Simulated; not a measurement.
# Pd wire along [110], 14 atoms a period: bands by functional and under strain, part 3 of 4

Aim: is the Pd wire along [110], 14 atoms a period a metal or a semiconductor?

DFT PBE, plane waves, PAW; relaxation of a wire's period (the session's first sound run).

So far, absolute moment (μB): step 2 (the relaxed wire, PBE) 2.91; step 3 (the wire at its relaxed period, PBE) 2.78; step 5 (levels at the same atoms, k-mesh 1×1×23 (run 2), PBEsol PBE) 2.35; step 6 (levels at the same atoms, cutoff 500 eV, k-mesh 1×1×23, r2SCAN PBE) 6.13.

## Step 8: Two-component spinors, k-mesh 1×1×19

This step: DFT PBE, plane waves, fully relativistic PAW; bands of a perfect wire with spin-orbit coupling.

Spin-orbit coupling mixes the spins and splits bands that cross or touch without it, so it can open or close channels. Fully relativistic datasets take the place of the scalar ones. Against the first PBE run of this kind, the mesh along the wire has 19 points against 30.

input.yaml reads:

```yaml
crystal:
  lattice:
    - [14.68, 0.0, 0.0]
    - [0.0, 15.158, 0.0]
    - [0.0, 0.0, 2.6934807118]
  atoms:
    - { symbol: Pd, position: [0.361359975, 0.685238085, 0.0], spin: 0.17, spin_axis: [0.0, 0.0, 1.0] }
    - { symbol: Pd, position: [0.366043367, 0.500000071, 0.0], spin: 0.3, spin_axis: [0.0, 0.0, 1.0] }
    - { symbol: Pd, position: [0.638640025, 0.685238085, 0.0], spin: 0.17, spin_axis: [0.0, 0.0, 1.0] }
    - { symbol: Pd, position: [0.633956633, 0.500000071, 0.0], spin: 0.3, spin_axis: [0.0, 0.0, 1.0] }
    - { symbol: Pd, position: [0.232675265, 0.409993571, 0.5], spin: 0.18, spin_axis: [0.0, 0.0, 1.0] }
    - { symbol: Pd, position: [0.232675265, 0.590006571, 0.5], spin: 0.18, spin_axis: [0.0, 0.0, 1.0] }
    - { symbol: Pd, position: [0.5, 0.231917991, 0.5], spin: 0.18, spin_axis: [0.0, 0.0, 1.0] }
    - { symbol: Pd, position: [0.5, 0.409352246, 0.5], spin: 0.3, spin_axis: [0.0, 0.0, 1.0] }
    - { symbol: Pd, position: [0.5, 0.590647896, 0.5], spin: 0.3, spin_axis: [0.0, 0.0, 1.0] }
    - { symbol: Pd, position: [0.5, 0.768082151, 0.5], spin: 0.18, spin_axis: [0.0, 0.0, 1.0] }
    - { symbol: Pd, position: [0.767324735, 0.409993571, 0.5], spin: 0.18, spin_axis: [0.0, 0.0, 1.0] }
    - { symbol: Pd, position: [0.767324735, 0.590006571, 0.5], spin: 0.18, spin_axis: [0.0, 0.0, 1.0] }
    - { symbol: Pd, position: [0.361359975, 0.314762057, 0.0], spin: 0.17, spin_axis: [0.0, 0.0, 1.0] }
    - { symbol: Pd, position: [0.638640025, 0.314762057, 0.0], spin: 0.17, spin_axis: [0.0, 0.0, 1.0] }
kpoints:
  mp_grid: { grid: [1, 1, 19] }
  band_path: { path: ["Γ", Z], npoints: 50 }
scf:
  occupations: { method: fermi_dirac, width: 0.05 }
hamiltonian:
  xc: pbe
  pseudopotentials: { kind: paw_fr }
magnetization:
  noncollinear: true
  spin_orbit: true
```

The run is started by

```
$ dft run input.yaml --threads 4 --pin off --max-ram 16384MiB --backend cpu --events-out ev --progress --plain --runs-dir out
```

Numbers of over 12 decimals in the logs are rounded to 6 here.

Output:

```text
[...]
Crystal: 14 atoms, lattice volume = 599.352 Å³
Basis set: ecut = 420 eV, 11795 PW (Γ)
Bands: 304, of which v1, the nominal top of the filled ones, is band 252 counted from 1 (251 counted from 0)
Symmetry: 4 space group operations + 4 with time reversal
[...]
k-points: 10 of 19
Projection manifold: j_resolved (fully-relativistic pseudo-atomic orbitals)
[...]
k-point 0: bands = [... 248 lower, 3.4073, 3.4564, 3.4849, 3.4971, 3.5320, 3.5348, 3.5412, 3.5741, ... 48 higher]
  k-point 1: bands = [... 248 lower, 3.3865, 3.3999, 3.4228, 3.4426, 3.4669, 3.4898, 3.4944, 3.5337, ... 48 higher]
  k-point 2: bands = [... 248 lower, 3.3216, 3.3458, 3.3475, 3.4321, 3.4339, 3.4561, 3.4605, 3.4912, ... 48 higher]
  k-point 9: bands = [... 248 lower, 3.8555, 3.8816, 3.9320, 3.9470, 5.7088, 5.7510, 5.8433, 5.8739, ... 48 higher]
[key lines of the parts left out:]
SCF converged after 44 iterations
Magnetization: |M| = 1.8378 μB,  M = (-0.0000, +0.0000, +1.8378) μB
Free energy (F): -97640.802878 eV
Fermi energy:    3.572160 eV
```

It took 45 min on 4 threads of Arm Neoverse V1, shared host; peak memory 13 GiB.

Numbers from this step:

| Item | Value |
| --- | --- |
| energy at zero smearing | -97640.6789 eV |
| total moment | 1.838 μB |
| absolute moment | 1.939 μB |

Electronic bands along the path, in eV, zero at the Fermi level; # counts the bands kept:

```tsv
point	#60	#61	#62	#63	#64	#65	#66	#67
Γ	-0.08	-0.04	-0.04	-0.03	0.00	0.05	0.05	0.09
halfway	-0.13	-0.12	-0.11	-0.01	0.00	0.02	0.04	0.09
Z	0.40	2.39	2.41	2.61	2.63	2.86	2.92	2.98
```

Bands cross the Fermi level, as under PBE at the relaxed period, with an absolute moment of 1.94 μB a cell.

## Step 9: At a strained period, period over the relaxed period 1.03, k-mesh 1×1×22

This step: DFT PBE, plane waves, PAW; relaxation at a fixed period.

The period is set to 1.03 times the relaxed one and the atoms relax within it: strain changes bond lengths and angles, which shifts the bands against each other. Against the first PBE run of this kind, the mesh along the wire has 22 points against 30.

The cell differs from the one that the last finished run ended in (c 2.693 → 2.774 Å).

input.yaml reads:

```yaml
crystal:
  lattice:
    - [14.68, 0.0, 0.0]
    - [0.0, 15.158, 0.0]
    - [0.0, 0.0, 2.7742851332]
  atoms:
    - { symbol: Pd, position: [0.361359975, 0.685238085, 0.0], spin: 0.17 }
    - { symbol: Pd, position: [0.366043367, 0.500000071, 0.0], spin: 0.3 }
    - { symbol: Pd, position: [0.638640025, 0.685238085, 0.0], spin: 0.17 }
    - { symbol: Pd, position: [0.633956633, 0.500000071, 0.0], spin: 0.3 }
    - { symbol: Pd, position: [0.232675265, 0.409993571, 0.5], spin: 0.18 }
    - { symbol: Pd, position: [0.232675265, 0.590006571, 0.5], spin: 0.18 }
    - { symbol: Pd, position: [0.5, 0.231917991, 0.5], spin: 0.18 }
    - { symbol: Pd, position: [0.5, 0.409352246, 0.5], spin: 0.3 }
    - { symbol: Pd, position: [0.5, 0.590647896, 0.5], spin: 0.3 }
    - { symbol: Pd, position: [0.5, 0.768082151, 0.5], spin: 0.18 }
    - { symbol: Pd, position: [0.767324735, 0.409993571, 0.5], spin: 0.18 }
    - { symbol: Pd, position: [0.767324735, 0.590006571, 0.5], spin: 0.18 }
    - { symbol: Pd, position: [0.361359975, 0.314762057, 0.0], spin: 0.17 }
    - { symbol: Pd, position: [0.638640025, 0.314762057, 0.0], spin: 0.17 }
magnetization:
  spin_polarized: true
kpoints:
  mp_grid: { grid: [1, 1, 22] }
  band_path: { path: ["Γ", Z], npoints: 50 }
scf:
  occupations: { method: fermi_dirac, width: 0.05 }
hamiltonian:
  xc: pbe
relax:
  max_steps: 40
  f_tol: 0.02
output:
  stress: true
```

Output:

```text
Warning: output.stress: scf.convergence.dr2_threshold = 1e-7 eV (the SCF's general default) is looser than the 1.4e-9 eV advised for a printed stress (1e-10 eV for each atom of the cell: 14). What an SCF threshold leaves in a stress goes as its square root, and in the free energy as the threshold itself, and one threshold admits the most on a small cell: [figures from the program's tests cut] Every solve of this run  [...]
[...]
Crystal: 14 atoms, lattice volume = 617.332 Å³
Basis set: ecut = 420 eV, 12083 PW (Γ), exchange–correlation on 200×216×40 points (8 copies of the dense FFT grid, shifted against one another)
Bands: 153, of which v1, the nominal top of the filled ones, is band 126 counted from 1 (125 counted from 0)
Symmetry: 8 space group operations
[...]
k-points: 12 of 22
[...]
Starting moments: Σ|m| = 2.96 μB on 14 of 14 sites
[...]
SCF iter   1: F=—  HF=-97624.945559 eV  |F-HF|=—  |Δ(HF+E_count)|=         —  Δρ=5.03e-2 (↑5.03e-2 ↓4.49e-2)  dr2=7.27e1  dr2_m=8.28e-2  M=1.748 μB ∫|m|=1.830 μB  β_m=0.30  ethr=3.10e-3  ⟨swp⟩=6.2  Hψ=13360  notcnv=0  defer=133
[...]
SCF iter  20: F=-97611.664961 eV  HF=-97611.664962 eV  |F-HF|=2.29e-7  |Δ(HF+E_count)|=   4.22e-7  Δρ=7.04e-6 (↑5.14e-6 ↓7.04e-6)  dr2=3.25e-7  dr2_m=1.83e-7  M=3.850 μB ∫|m|=4.064 μB  ethr=2.75e-10  ⟨swp⟩=2.3  Hψ=6846  notcnv=0
SCF 1 converged in 20 iterations: F = -97611.664961 eV  dr2 = 3.25e-7
[...]
relax step   1: F+E_penalty+E_count = -97611.66496131 eV  Δ(F+E_penalty+E_count) = +0.000e0 eV  max|allowed force component| = 2.175e-1 eV/Å  Δτ_max = 0.0000 Å  (20 SCF iters, dr2 threshold 1.00e-5 eV, accepted)
[...]
SCF iter  13: F=-97611.687965 eV  HF=-97611.687966 eV  |F-HF|=3.69e-7  |Δ(HF+E_count)|=   8.87e-8  Δρ=4.83e-6 (↑4.83e-6 ↓3.48e-6)  dr2=4.47e-7  dr2_m=5.70e-8  M=3.856 μB ∫|m|=4.061 μB  ethr=6.42e-10  ⟨swp⟩=1.5  Hψ=9029  notcnv=0
SCF 2 converged in 13 iterations: F = -97611.687965 eV  dr2 = 4.47e-7
[...]
relax step   2: F+E_penalty+E_count = -97611.68796516 eV  Δ(F+E_penalty+E_count) = -2.300e-2 eV  max|allowed force component| = 2.183e-1 eV/Å  Δτ_max = 0.1159 Å  (13 SCF iters, dr2 threshold 2.96e-6 eV, accepted)
SCF iter   1: F=—  HF=-97611.729358 eV  |F-HF|=—  |Δ(HF+E_count)|=         —  Δρ=1.97e-3 (↑1.35e-3 ↓1.97e-3)  dr2=5.57e-2  dr2_m=1.33e-3  M=3.888 μB ∫|m|=4.097 μB  β_m=0.30  ethr=2.81e-4  ⟨swp⟩=4.2  Hψ=7049  notcnv=0  defer=372
[...]
SCF iter  11: F=-97611.716421 eV  HF=-97611.716421 eV  |F-HF|=1.11e-7  |Δ(HF+E_count)|=   7.90e-8  Δρ=3.38e-6 (↑3.38e-6 ↓3.32e-6)  dr2=1.43e-7  dr2_m=5.38e-8  M=3.966 μB ∫|m|=4.181 μB  ethr=9.76e-11  ⟨swp⟩=1.0  Hψ=9017  notcnv=0
SCF 3 converged in 11 iterations: F = -97611.716421 eV  dr2 = 1.43e-7
relax step   3: F+E_penalty+E_count = -97611.71642120 eV  Δ(F+E_penalty+E_count) = -2.846e-2 eV  max|allowed force component| = 4.409e-2 eV/Å  Δτ_max = 0.0322 Å  (11 SCF iters, dr2 threshold 2.98e-6 eV, accepted)
SCF iter   1: F=—  HF=-97611.727542 eV  |F-HF|=—  |Δ(HF+E_count)|=         —  Δρ=1.67e-3 (↑1.13e-3 ↓1.67e-3)  dr2=4.16e-2  dr2_m=9.19e-4  M=3.961 μB ∫|m|=4.177 μB  β_m=0.30  ethr=1.42e-4  ⟨swp⟩=4.9  Hψ=7558  notcnv=0  defer=372
[...]
SCF iter  14: F=-97611.719424 eV  HF=-97611.719424 eV  |F-HF|=9.65e-9  |Δ(HF+E_count)|=  7.57e-10  Δρ=7.05e-7 (↑7.05e-7 ↓4.95e-7)  dr2=1.14e-8  dr2_m=9.21e-10  M=4.028 μB ∫|m|=4.248 μB  ethr=1.08e-11  ⟨swp⟩=1.7  Hψ=8759  notcnv=0
SCF 4 converged in 14 iterations: F = -97611.719424 eV  dr2 = 1.14e-8
relax step   4: F+E_penalty+E_count = -97611.71942432 eV  Δ(F+E_penalty+E_count) = -3.003e-3 eV  max|allowed force component| = 1.195e-2 eV/Å  Δτ_max = 0.0295 Å  (14 SCF iters, accepted)
[...]
the band table was solved once a step of the walk had ended and its energy, with any forces and stress, was formed, with the checks that follow a solve (16818 applications of the Hamiltonian). They found nothing against the state; the energy, forces and stress were not computed again (output.eigenvalues in the input reference)
[...]
SCF converged after 14 iterations
Magnetization: 4.0281 μB (128.0140 up, 123.9860 down)
Absolute magnetization: 4.2482 μB (∫|ρ↑−ρ↓|, with the PAW one-centre terms)
[...]
Per-site moments (μB) at R_I (Å): [(0.250991, 1.122618), (0.385863, 1.125467), (0.250991, 1.122618), (0.385863, 1.125467), (0.218911, 1.122618), (0.218911, 1.122618), (0.274020, 1.120865), (0.415301, 1.120865), (0.415301, 1.120865), (0.274020, 1.120865), (0.218911, 1.122618), (0.218911, 1.122618), (0.250991, 1.122618), (0.250991, 1.122618)]
Free energy (F): -97611.719424 eV
[...]
Internal energy: -97611.486077 eV  (E = F + TS)
E sigma→0 (E₀):  -97611.602751 eV
Entropy (-TS):   -0.233348 eV (-16.668 meV/atom)
Fermi energy:    3.326050 eV
[...]
--- Forces (eV/Å), atoms counted from 1 ---
  atom   1  Pd     0.00220561     0.00022651     0.00000000
  atom   2  Pd     0.00594491     0.00000000     0.00000000
  atom   3  Pd    -0.00220561     0.00022651     0.00000000
  atom   4  Pd    -0.00594491     0.00000000     0.00000000
  atom   5  Pd    -0.00077414    -0.00048827     0.00000000
  atom   6  Pd    -0.00077414     0.00048827     0.00000000
  atom   7  Pd     0.00000000    -0.01195127     0.00000000
  atom   8  Pd     0.00000000     0.00426056     0.00000000
  atom   9  Pd     0.00000000    -0.00426056     0.00000000
  atom  10  Pd     0.00000000     0.01195127     0.00000000
  atom  11  Pd     0.00077414    -0.00048827     0.00000000
  atom  12  Pd     0.00077414     0.00048827     0.00000000
  atom  13  Pd     0.00220561    -0.00022651     0.00000000
  atom  14  Pd    -0.00220561    -0.00022651     0.00000000
  max |Σ_I F_I| component: 1.60e-18 eV/Å
--- Stress (GPa, compression-positive) ---
       -0.029799       0.000000       0.000000
        0.000000      -0.006341       0.000000
        0.000000       0.000000      -1.685268
  P = ⅓ Tr σ = -0.5738 GPa (-5.738 kbar)
--- Band table (eV; the first three rows and the last of 24) ---
  k-point 0 ↑: bands = [... 122 lower, 2.9321, 2.9739, 3.0741, 3.1483, 3.1913, 3.2006, 3.2232, 3.2985, ... 23 higher]
  k-point 1 ↑: bands = [... 122 lower, 2.9567, 3.0203, 3.0447, 3.1174, 3.1417, 3.1747, 3.1866, 3.2278, ... 23 higher]
  k-point 2 ↑: bands = [... 122 lower, 2.8909, 2.9735, 3.0505, 3.0537, 3.1159, 3.1217, 3.1561, 3.1784, ... 23 higher]
  k-point 11 ↓: bands = [... 122 lower, 3.5850, 3.6177, 3.6509, 3.6667, 5.6222, 5.8216, 5.9506, 6.0780, ... 23 higher]
--- Relaxed structure (4 steps of the walk, 4 accepted, 0 SCFs on fresh bases) ---
  F+E_penalty+E_count = -97611.71942432 eV   max|allowed force component| = 1.195e-2 eV/Å
  atoms:
    - { symbol: Pd, position: [0.365391, 0.686454, 0.0] }
    - { symbol: Pd, position: [0.370216, 0.500000071, 0.0] }
    - { symbol: Pd, position: [0.634609, 0.686454, 0.0] }
    - { symbol: Pd, position: [0.629784, 0.500000071, 0.0] }
    - { symbol: Pd, position: [0.240338, 0.409428, 0.500000] }
    - { symbol: Pd, position: [0.240338, 0.590572, 0.500000] }
    - { symbol: Pd, position: [0.500000, 0.229192, 0.500000] }
    - { symbol: Pd, position: [0.500000, 0.408454, 0.500000] }
    - { symbol: Pd, position: [0.500000, 0.591546, 0.500000] }
    - { symbol: Pd, position: [0.500000, 0.770808, 0.500000] }
    - { symbol: Pd, position: [0.759662, 0.409428, 0.500000] }
    - { symbol: Pd, position: [0.759662, 0.590572, 0.500000] }
    - { symbol: Pd, position: [0.365391, 0.313546, 0.0] }
    - { symbol: Pd, position: [0.634609, 0.313546, 0.0] }
```

The job ended after 7 min (4 threads; peak memory 4.7 GiB).

The steps of the relaxation:

```tsv
step	energy less that of the first step (eV)	largest force component (eV/Å)
1	0.0000	0.2175
2	-0.0230	0.2183
3	-0.0515	0.0441
4	-0.0545	0.0120
```

Forces are held to the 8 operations that the run works with; a distortion that breaks them can't arise in this run.

The atoms that moved most (Å):

```tsv
atom	dx	dy	dz	length
Pd5	0.112	-0.009	0.000	0.113
Pd6	0.112	0.009	0.000	0.113
Pd11	-0.112	-0.009	0.000	0.113
Pd12	-0.112	0.009	0.000	0.113
Pd3	-0.059	0.018	0.000	0.062
Pd14	-0.059	-0.018	0.000	0.062
Pd1	0.059	0.018	0.000	0.062
Pd13	0.059	-0.018	0.000	0.062
```

Final coordinates:

```xyz
14
Lattice="14.6800 0.0000 0.0000 0.0000 15.1580 0.0000 0.0000 0.0000 2.7743" Properties=species:S:1:pos:R:3
Pd    5.3639   10.4053    0.0000
Pd    5.4348    7.5790    0.0000
Pd    9.3161   10.4053    0.0000
Pd    9.2452    7.5790    0.0000
Pd    3.5282    6.2061    1.3871
Pd    3.5282    8.9519    1.3871
Pd    7.3400    3.4741    1.3871
Pd    7.3400    6.1913    1.3871
Pd    7.3400    8.9667    1.3871
Pd    7.3400   11.6839    1.3871
Pd   11.1518    6.2061    1.3871
Pd   11.1518    8.9519    1.3871
Pd    5.3639    4.7527    0.0000
Pd    9.3161    4.7527    0.0000
```

Numbers from this step:

```
energy at zero smearing : -97611.6028 eV
total moment            : 4.028 μB
absolute moment         : 4.248 μB
```

Site moment by atom:

```tsv
atom	site moment (μB)
Pd1	0.251
Pd2	0.386
Pd3	0.251
Pd4	0.386
Pd5	0.219
Pd6	0.219
Pd7	0.274
Pd8	0.415
Pd9	0.415
Pd10	0.274
Pd11	0.219
Pd12	0.219
Pd13	0.251
Pd14	0.251
```

Bands cross the Fermi level, as under PBE at the relaxed period, with an absolute moment of 4.25 μB a cell.

## Step 10: Strain along the wire, period over the relaxed period 0.94, k-mesh 1×1×24

The period is set to 0.94 times the relaxed one and the atoms relax within it: strain changes bond lengths and angles, which shifts the bands against each other. Against the first PBE run of this kind, the mesh along the wire has 24 points against 30.

The cell differs from the one that the last finished run ended in (c 2.774 → 2.532 Å).

input.yaml, as its differences from that of step 9:

```diff
@@ -4,3 +4,3 @@
     - [0.0, 15.158, 0.0]
-    - [0.0, 0.0, 2.7742851332]
+    - [0.0, 0.0, 2.5318718691]
   atoms:
@@ -23,3 +23,3 @@
 kpoints:
-  mp_grid: { grid: [1, 1, 22] }
+  mp_grid: { grid: [1, 1, 24] }
   band_path: { path: ["Γ", Z], npoints: 50 }
```

Output:

```text
[...]
Crystal: 14 atoms, lattice volume = 563.391 Å³
Basis set: ecut = 420 eV, 11031 PW (Γ), exchange–correlation on 200×216×36 points (8 copies of the dense FFT grid, shifted against one another)
Bands: 153, of which v1, the nominal top of the filled ones, is band 126 counted from 1 (125 counted from 0)
[...]
- { symbol: Pd, position: [0.5, 0.234549, 0.5] }
    - { symbol: Pd, position: [0.5, 0.409952, 0.5] }
    - { symbol: Pd, position: [0.5, 0.590048, 0.5] }
    - { symbol: Pd, position: [0.5, 0.765451, 0.5] }
    - { symbol: Pd, position: [0.781046, 0.410572, 0.5] }
    - { symbol: Pd, position: [0.781046, 0.589428, 0.5] }
    - { symbol: Pd, position: [0.354893, 0.316635, 0.0] }
    - { symbol: Pd, position: [0.645107, 0.316635, 0.0] }
[key lines of the parts left out:]
SCF converged after 13 iterations
Magnetization: -0.0003 μB (125.9999 up, 126.0001 down)
Free energy (F): -97611.145209 eV
Fermi energy:    4.088801 eV
P = ⅓ Tr σ = 2.3834 GPa (23.834 kbar)
```

Elapsed: 6.4 min, on 4 threads; peak memory 4.4 GiB.

Relaxation path:

```tsv
step	energy less that of the first step (eV)	largest force component (eV/Å)
1	0.0000	0.5332
2	-0.1487	0.2661
3	-0.2101	0.0440
4	-0.2203	0.0192
```

Forces are held to the 8 operations that the run works with; a distortion that breaks them can't arise in this run.

The atoms that moved most (Å):

```tsv
atom	dx	dy	dz	length
Pd12	0.201	-0.009	0.000	0.202
Pd11	0.201	0.009	0.000	0.202
Pd6	-0.201	-0.009	0.000	0.202
Pd5	-0.201	0.009	0.000	0.202
Pd2	-0.100	0.000	0.000	0.100
Pd4	0.100	0.000	0.000	0.100
Pd14	0.095	0.028	0.000	0.099
Pd3	0.095	-0.028	0.000	0.099
```

The relaxed structure:

```xyz
14
Lattice="14.6800 0.0000 0.0000 0.0000 15.1580 0.0000 0.0000 0.0000 2.5319" Properties=species:S:1:pos:R:3
Pd    5.2098   10.3585    0.0000
Pd    5.2740    7.5790    0.0000
Pd    9.4702   10.3585    0.0000
Pd    9.4060    7.5790    0.0000
Pd    3.2142    6.2234    1.2659
Pd    3.2142    8.9346    1.2659
Pd    7.3400    3.5553    1.2659
Pd    7.3400    6.2141    1.2659
Pd    7.3400    8.9439    1.2659
Pd    7.3400   11.6027    1.2659
Pd   11.4658    6.2234    1.2659
Pd   11.4658    8.9346    1.2659
Pd    5.2098    4.7995    0.0000
Pd    9.4702    4.7995    0.0000
```

Numbers from this step:

```
energy at zero smearing : -97611.0376 eV
```

Bands cross the Fermi level, as under PBE at the relaxed period, with no moment.

(Continued in part 4 of 4.)

[Logs are printed without paths, hosts, clocks, repeated set-up lines and the standing remarks that a program may print on its own settings, such as how far it seeks lower states.]

[Hosts, paths, dates, database ids (printed as entryN), source tags and the programs' standing remarks are cut or masked in the printed files.]
